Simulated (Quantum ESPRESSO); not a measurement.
# Cu3TeF (invented, antiperovskite type): band edges, effective masses and transport, part 3 of 6

Wanted: the gap, valleys, effective masses and constant-relaxation-time transport of Cu3TeF (invented, antiperovskite type).

Quantum ESPRESSO 7.5; DFT PBEsol, scalar-relativistic, plane waves, GBRV ultrasoft pseudopotentials.

So far, gap on the ground-state mesh (eV): step 3 (relaxation) 1.90. The relaxed cell has a = 4.801 Å (conventional setting).

### Step 4. Ground state

The self-consistent density of the unstrained cell, on which its band runs build.

Contents of scf.in:

```
 &control
    calculation='scf',
    prefix='x',
    outdir='./tmp',
    pseudo_dir='./pseudo',
    tprnfor=.true.,
    tstress=.true.,
 /
 &system
    ibrav=0,
    nat=5,
    ntyp=3,
    ecutwfc=45.0,
    ecutrho=270.0,
    occupations='smearing',
    smearing='mv',
    degauss=0.02,
 /
 &electrons
    conv_thr=1.0d-12,
    mixing_beta=0.7,
    electron_maxstep=100,
 /
ATOMIC_SPECIES
 F      18.9984  F.upf
 Te    127.6000  Te.upf
 Cu     63.5460  Cu.upf
CELL_PARAMETERS angstrom
     4.801431268    0.000000000    0.000000000
     0.000000000    4.801431268    0.000000000
     0.000000000    0.000000000    4.801431268
ATOMIC_POSITIONS crystal
 F      0.000000000   0.000000000   0.000000000
 Te     0.500000000   0.500000000   0.500000000
 Cu     0.500000000   0.500000000   0.000000000
 Cu     0.500000000   0.000000000   0.500000000
 Cu     0.000000000   0.500000000   0.500000000
K_POINTS automatic
 6 6 6 0 0 0
```

Launch:

```bash
$ OMP_NUM_THREADS=1 mpirun -n 4 pw.x -nk 4 -in scf.in > scf.out
```

Output:

```text
[banner, memory and clock lines left out]
Program PWSCF v.7.5

     Message from routine setup:
     using ibrav=0 with symmetry is DISCOURAGED, use correct ibrav instead

     G-vector sticks info

     bravais-lattice index     =            0
     lattice parameter (alat)  =       9.0734  a.u.
     unit-cell volume          =     746.9796 (a.u.)^3
     number of atoms/cell      =            5
     number of atomic types    =            3
     number of electrons       =        70.00
     number of Kohn-Sham states=           42
     kinetic-energy cutoff     =      45.0000  Ry
     charge density cutoff     =     270.0000  Ry
     scf convergence threshold =      1.0E-12
     mixing beta               =       0.7000
     number of iterations used =            8  plain     mixing
     Exchange-correlation= SLA  PW   PSX  PSC
                           (   1   4  10   8   0   0   0)

     celldm(1)=   9.073390  celldm(2)=   0.000000  celldm(3)=   0.000000
     celldm(4)=   0.000000  celldm(5)=   0.000000  celldm(6)=   0.000000

     crystal axes: (cart. coord. in units of alat)
               a(1) = (   1.000000   0.000000   0.000000 )
               a(2) = (   0.000000   1.000000   0.000000 )
               a(3) = (   0.000000   0.000000   1.000000 )

     reciprocal axes: (cart. coord. in units 2 pi/alat)
               b(1) = (  1.000000  0.000000  0.000000 )
               b(2) = (  0.000000  1.000000  0.000000 )
               b(3) = (  0.000000  0.000000  1.000000 )

     PseudoPot. # 1 for F  read from file:
     ./pseudo/F.upf
     Pseudo is Ultrasoft, Zval =  7.0
     Using radial grid of  799 points,  4 beta functions with:
                l(1) =   0
                l(2) =   0
                l(3) =   1
                l(4) =   1
     Q(r) pseudized with  8 coefficients,  rinner =    0.950   0.950   0.950

     PseudoPot. # 2 for Te read from file:
     ./pseudo/Te.upf
     Pseudo is Ultrasoft + core correction, Zval =  6.0
     Using radial grid of  891 points,  5 beta functions with:
                l(1) =   0
                l(2) =   0
                l(3) =   1
                l(4) =   1
                l(5) =   2
     Q(r) pseudized with  6 coefficients,  rinner =    1.800   1.800   1.800
                                                       1.800   1.800

     PseudoPot. # 3 for Cu read from file:
     ./pseudo/Cu.upf
     Pseudo is Ultrasoft + core correction, Zval = 19.0
     Using radial grid of  867 points,  6 beta functions with:
                l(1) =   0
                l(2) =   0
                l(3) =   1
                l(4) =   1
                l(5) =   2
                l(6) =   2
     Q(r) pseudized with  8 coefficients,  rinner =    1.150   1.150   1.150
                                                       1.150   1.150

     atomic species   valence    mass     pseudopotential
     F                 7.00    18.99840     F ( 1.00)
     Te                6.00   127.60000     Te( 1.00)
     Cu               19.00    63.54600     Cu( 1.00)

     48 Sym. Ops., with inversion, found

   Cartesian axes

     site n.     atom                  positions (alat units)
         1        F      tau(   1) = (   0.0000000   0.0000000   0.0000000  )
         2        Te     tau(   2) = (   0.5000000   0.5000000   0.5000000  )
         3        Cu     tau(   3) = (   0.5000000   0.5000000   0.0000000  )
         4        Cu     tau(   4) = (   0.5000000   0.0000000   0.5000000  )
         5        Cu     tau(   5) = (   0.0000000   0.5000000   0.5000000  )

     number of k points=    20  Marzari-Vanderbilt smearing, width (Ry)=  0.0200
                       cart. coord. in units 2pi/alat
        k(    1) = (   0.0000000   0.0000000   0.0000000), wk =   0.0092593
        k(    2) = (   0.0000000   0.0000000   0.1666667), wk =   0.0555556
        k(    3) = (   0.0000000   0.0000000   0.3333333), wk =   0.0555556
        k(    4) = (   0.0000000   0.0000000  -0.5000000), wk =   0.0277778
        k(    5) = (   0.0000000   0.1666667   0.1666667), wk =   0.1111111
        k(    6) = (   0.0000000   0.1666667   0.3333333), wk =   0.2222222
        k(    7) = (   0.0000000   0.1666667  -0.5000000), wk =   0.1111111
        k(    8) = (   0.0000000   0.3333333   0.3333333), wk =   0.1111111
        k(    9) = (   0.0000000   0.3333333  -0.5000000), wk =   0.1111111
        k(   10) = (   0.0000000  -0.5000000  -0.5000000), wk =   0.0277778
        k(   11) = (   0.1666667   0.1666667   0.1666667), wk =   0.0740741
        k(   12) = (   0.1666667   0.1666667   0.3333333), wk =   0.2222222
        k(   13) = (   0.1666667   0.1666667  -0.5000000), wk =   0.1111111
        k(   14) = (   0.1666667   0.3333333   0.3333333), wk =   0.2222222
        k(   15) = (   0.1666667   0.3333333  -0.5000000), wk =   0.2222222
        k(   16) = (   0.1666667  -0.5000000  -0.5000000), wk =   0.0555556
        k(   17) = (   0.3333333   0.3333333   0.3333333), wk =   0.0740741
        k(   18) = (   0.3333333   0.3333333  -0.5000000), wk =   0.1111111
        k(   19) = (   0.3333333  -0.5000000  -0.5000000), wk =   0.0555556
        k(   20) = (  -0.5000000  -0.5000000  -0.5000000), wk =   0.0092593

     Dense  grid:    56019 G-vectors     FFT dimensions: (  48,  48,  48)

     Smooth grid:    30551 G-vectors     FFT dimensions: (  40,  40,  40)

     Initial potential from superposition of free atoms

     starting charge      66.9998, renormalised to      70.0000
     Starting wfcs are   47 randomized atomic wfcs

     per-process dynamical memory:    54.7 Mb

     Self-consistent Calculation

     iteration #  1     ecut=    45.00 Ry     beta= 0.70
     Davidson diagonalization with overlap
     ethr =  1.00E-02,  avg # of iterations =  3.6

     total energy              =   -1276.72366462 Ry
     estimated scf accuracy    <      11.51563003 Ry

     iteration #  2     ecut=    45.00 Ry     beta= 0.70
     Davidson diagonalization with overlap
     ethr =  1.00E-02,  avg # of iterations =  3.4

     total energy              =   -1278.49533455 Ry
     estimated scf accuracy    <      54.91807301 Ry

     iteration #  3     ecut=    45.00 Ry     beta= 0.70
     Davidson diagonalization with overlap
     ethr =  1.00E-02,  avg # of iterations =  2.0

     total energy              =   -1284.89028392 Ry
     estimated scf accuracy    <       9.99394324 Ry

     iteration #  4     ecut=    45.00 Ry     beta= 0.70
     Davidson diagonalization with overlap
     ethr =  1.00E-02,  avg # of iterations =  2.0

     total energy              =   -1285.41183104 Ry
[...]
ethr =  3.70E-11,  avg # of iterations =  5.0

     total energy              =   -1285.19631186 Ry
     estimated scf accuracy    <          7.2E-09 Ry

     iteration # 25     ecut=    45.00 Ry     beta= 0.70
     Davidson diagonalization with overlap
     ethr =  1.03E-11,  avg # of iterations =  2.0

     total energy              =   -1285.19631186 Ry
     estimated scf accuracy    <          1.3E-10 Ry

     iteration # 26     ecut=    45.00 Ry     beta= 0.70
     Davidson diagonalization with overlap
     ethr =  1.90E-13,  avg # of iterations =  4.9

     total energy              =   -1285.19631186 Ry
     estimated scf accuracy    <          3.9E-10 Ry

     iteration # 27     ecut=    45.00 Ry     beta= 0.70
     Davidson diagonalization with overlap
     ethr =  1.90E-13,  avg # of iterations =  3.9

     total energy              =   -1285.19631186 Ry
     estimated scf accuracy    <          1.0E-11 Ry

     iteration # 28     ecut=    45.00 Ry     beta= 0.70
     Davidson diagonalization with overlap
     ethr =  1.00E-13,  avg # of iterations =  1.0

     End of self-consistent calculation

          k = 0.0000 0.0000 0.0000 (  3791 PWs)   bands (ev):

  -106.1259-106.1257-106.1257 -63.9124 -63.9124 -63.9124 -63.6165 -63.6165
   -63.6165 -63.6163 -63.6163 -63.6163 -14.0898  -7.8319   1.4886   1.4886
     1.4886   2.5789   2.5789   2.5789   2.7841   2.7841   2.8285   3.2214
     3.2214   3.4429   3.4429   3.4429   3.5513   3.5513   3.5513   3.7335
     4.2103   4.2103   4.2103   6.5698   6.5698   6.8245  12.4965  12.4965
    12.4966  12.8488

          k = 0.0000 0.0000 0.1667 (  3819 PWs)   bands (ev):

  -106.1259-106.1257-106.1257 -63.9125 -63.9125 -63.9123 -63.6165 -63.6165
   -63.6165 -63.6163 -63.6163 -63.6163 -14.0891  -7.7725   0.6932   1.3917
     1.3917   2.5854   2.6841   2.6841   2.7888   2.8361   3.1290   3.2452
     3.2595   3.4428   3.4941   3.4941   3.5449   3.5449   3.5454   3.7118
     4.2204   4.2375   4.2375   6.6167   6.7401   7.5861  11.6382  11.6382
    12.1228  12.1407

          k = 0.0000 0.0000 0.3333 (  3824 PWs)   bands (ev):

  -106.1258-106.1257-106.1257 -63.9125 -63.9125 -63.9121 -63.6165 -63.6165
   -63.6165 -63.6164 -63.6164 -63.6163 -14.0878  -7.6461  -0.2764   1.2410
     1.2410   2.5987   2.7970   2.8204   2.8222   2.8222   3.2275   3.3546
     3.3841   3.4430   3.4743   3.4743   3.5334   3.6516   3.7124   3.7124
     4.2348   4.2744   4.2744   6.7251   6.8889   9.6174  10.5889  10.5889
    11.1890  11.6515

          k = 0.0000 0.0000-0.5000 (  3804 PWs)   bands (ev):

  -106.1258-106.1258-106.1257 -63.9125 -63.9125 -63.9120 -63.6165 -63.6164
   -63.6164 -63.6164 -63.6164 -63.6163 -14.0871  -7.5785  -0.6566   1.1785
     1.1785   2.6056   2.7996   2.8008   2.8664   2.8664   3.3101   3.3668
     3.4258   3.4430   3.4562   3.4562   3.5274   3.5985   3.8379   3.8379
     4.2397   4.2781   4.2781   6.7887   6.9635  10.1940  10.1940  10.6531
    10.8049  12.5812

          k = 0.0000 0.1667 0.1667 (  3820 PWs)   bands (ev):

  -106.1259-106.1257-106.1257 -63.9127 -63.9125 -63.9120 -63.6166 -63.6165
[...]
11.6554  12.0272

          k = 0.0000 0.1667 0.3333 (  3817 PWs)   bands (ev):

  -106.1258-106.1257-106.1257 -63.9128 -63.9125 -63.9117 -63.6167 -63.6164
[...]
11.4821  11.6063

          k = 0.0000 0.1667-0.5000 (  3808 PWs)   bands (ev):

  -106.1258-106.1258-106.1257 -63.9128 -63.9125 -63.9115 -63.6168 -63.6164
[...]
11.5941  12.2626

          k = 0.0000 0.3333 0.3333 (  3790 PWs)   bands (ev):

  -106.1258-106.1257-106.1257 -63.9131 -63.9124 -63.9111 -63.6169 -63.6164
[...]
10.5698  11.5897

          k = 0.0000 0.3333-0.5000 (  3800 PWs)   bands (ev):

  -106.1258-106.1258-106.1257 -63.9132 -63.9124 -63.9109 -63.6170 -63.6164
[...]
11.2137  11.8207

          k = 0.0000-0.5000-0.5000 (  3836 PWs)   bands (ev):

  -106.1258-106.1258-106.1258 -63.9133 -63.9125 -63.9107 -63.6171 -63.6164
[...]
11.4033  12.4064

          k = 0.1667 0.1667 0.1667 (  3809 PWs)   bands (ev):

  -106.1258-106.1257-106.1257 -63.9130 -63.9120 -63.9120 -63.6166 -63.6166
[...]
10.3266  13.1668

          k = 0.1667 0.1667 0.3333 (  3819 PWs)   bands (ev):

  -106.1258-106.1257-106.1257 -63.9132 -63.9120 -63.9115 -63.6168 -63.6167
[...]
10.3710  13.0568

          k = 0.1667 0.1667-0.5000 (  3810 PWs)   bands (ev):

  -106.1258-106.1258-106.1257 -63.9133 -63.9120 -63.9113 -63.6168 -63.6167
[...]
12.0206  12.7847

          k = 0.1667 0.3333 0.3333 (  3796 PWs)   bands (ev):

  -106.1258-106.1257-106.1257 -63.9136 -63.9118 -63.9111 -63.6169 -63.6167
[...]
10.3473  13.1753

          k = 0.1667 0.3333-0.5000 (  3810 PWs)   bands (ev):

  -106.1258-106.1258-106.1257 -63.9137 -63.9118 -63.9109 -63.6170 -63.6167
[...]
12.3227  13.1829

          k = 0.1667-0.5000-0.5000 (  3780 PWs)   bands (ev):

  -106.1258-106.1258-106.1257 -63.9138 -63.9118 -63.9107 -63.6171 -63.6167
[...]
12.4444  12.4444

          k = 0.3333 0.3333 0.3333 (  3782 PWs)   bands (ev):

  -106.1258-106.1257-106.1257 -63.9141 -63.9111 -63.9111 -63.6170 -63.6169
[...]
10.6076  14.9258

          k = 0.3333 0.3333-0.5000 (  3818 PWs)   bands (ev):

  -106.1258-106.1258-106.1258 -63.9142 -63.9111 -63.9109 -63.6170 -63.6170
[...]
12.7949  13.2223

          k = 0.3333-0.5000-0.5000 (  3800 PWs)   bands (ev):

  -106.1258-106.1258-106.1258 -63.9144 -63.9110 -63.9107 -63.6171 -63.6170
   -63.6170 -63.6158 -63.6158 -63.6157 -14.0838  -7.0881  -0.7320  -0.7320
    -0.3817   2.9942   2.9942   3.0375   3.0756   3.0756   3.1211   3.2691
     3.4867   3.4867   3.5471   3.5979   3.6266   3.7556   3.7556   3.9518
     4.3690   4.4996   4.4996   7.3144   7.9189   7.9189  10.0206  12.4573
    12.9364  12.9364

          k =-0.5000-0.5000-0.5000 (  3840 PWs)   bands (ev):

  -106.1258-106.1258-106.1258 -63.9146 -63.9107 -63.9107 -63.6171 -63.6171
   -63.6171 -63.6157 -63.6157 -63.6157 -14.0834  -7.0088  -0.7352  -0.7352
    -0.7352   3.0139   3.0139   3.0139   3.1002   3.1002   3.1002   3.2812
     3.6215   3.6215   3.6215   3.6252   3.6252   3.7758   3.7758   3.7758
     4.3850   4.3850   4.3850   7.5226   7.5226   7.5226  12.4748  12.4748
    13.0726  13.0726

     the Fermi energy is     5.8302 ev

!    total energy              =   -1285.19631186 Ry
     estimated scf accuracy    <          3.3E-13 Ry
     smearing contrib. (-TS)   =       0.00000001 Ry
     internal energy E=F+TS    =   -1285.19631187 Ry

     The total energy is F=E-TS. E is the sum of the following terms:
     one-electron contribution =   -1195.06955579 Ry
     hartree contribution      =     618.82195187 Ry
     xc contribution           =    -138.76076991 Ry
     ewald contribution        =    -570.18793803 Ry

     convergence has been achieved in  28 iterations

     Forces acting on atoms (cartesian axes, Ry/au):

     atom    1 type  1   force =     0.00000000    0.00000000    0.00000000
     atom    2 type  2   force =     0.00000000    0.00000000    0.00000000
     atom    3 type  3   force =     0.00000000    0.00000000    0.00000000
     atom    4 type  3   force =     0.00000000    0.00000000    0.00000000
     atom    5 type  3   force =     0.00000000    0.00000000    0.00000000

     Total force =     0.000000     Total SCF correction =     0.000000

     Computing stress (Cartesian axis) and pressure

          total   stress  (Ry/bohr**3)                   (kbar)     P=       -1.87
  -0.00001270   0.00000000   0.00000000           -1.87        0.00        0.00
   0.00000000  -0.00001270   0.00000000            0.00       -1.87        0.00
   0.00000000   0.00000000  -0.00001270            0.00        0.00       -1.87

     XML data file, charge density, pseudopotentials, collected wavefunctions
```

Wall time 45 s (4 MPI ranks of Arm Neoverse V1, shared host); peak memory 0.15 GiB; 3 min of CPU time.

This step gave:

```yaml
pressure: -0.1870 GPa
```

At this level the gap is 1.90 eV on the k-mesh of the self-consistent run, which can miss the band edges.

(Part 3 of 6 ends here.)

[Launcher and loader lines and one remark on files are left out of these logs.]

[Logs are printed without paths, hosts, clocks, repeated set-up lines and the standing remarks that a program may print on its own settings, such as how far it seeks lower states.]

[Hosts, paths, dates, database ids (printed as entryN), source tags and the programs' standing remarks are cut or masked in the printed files.]
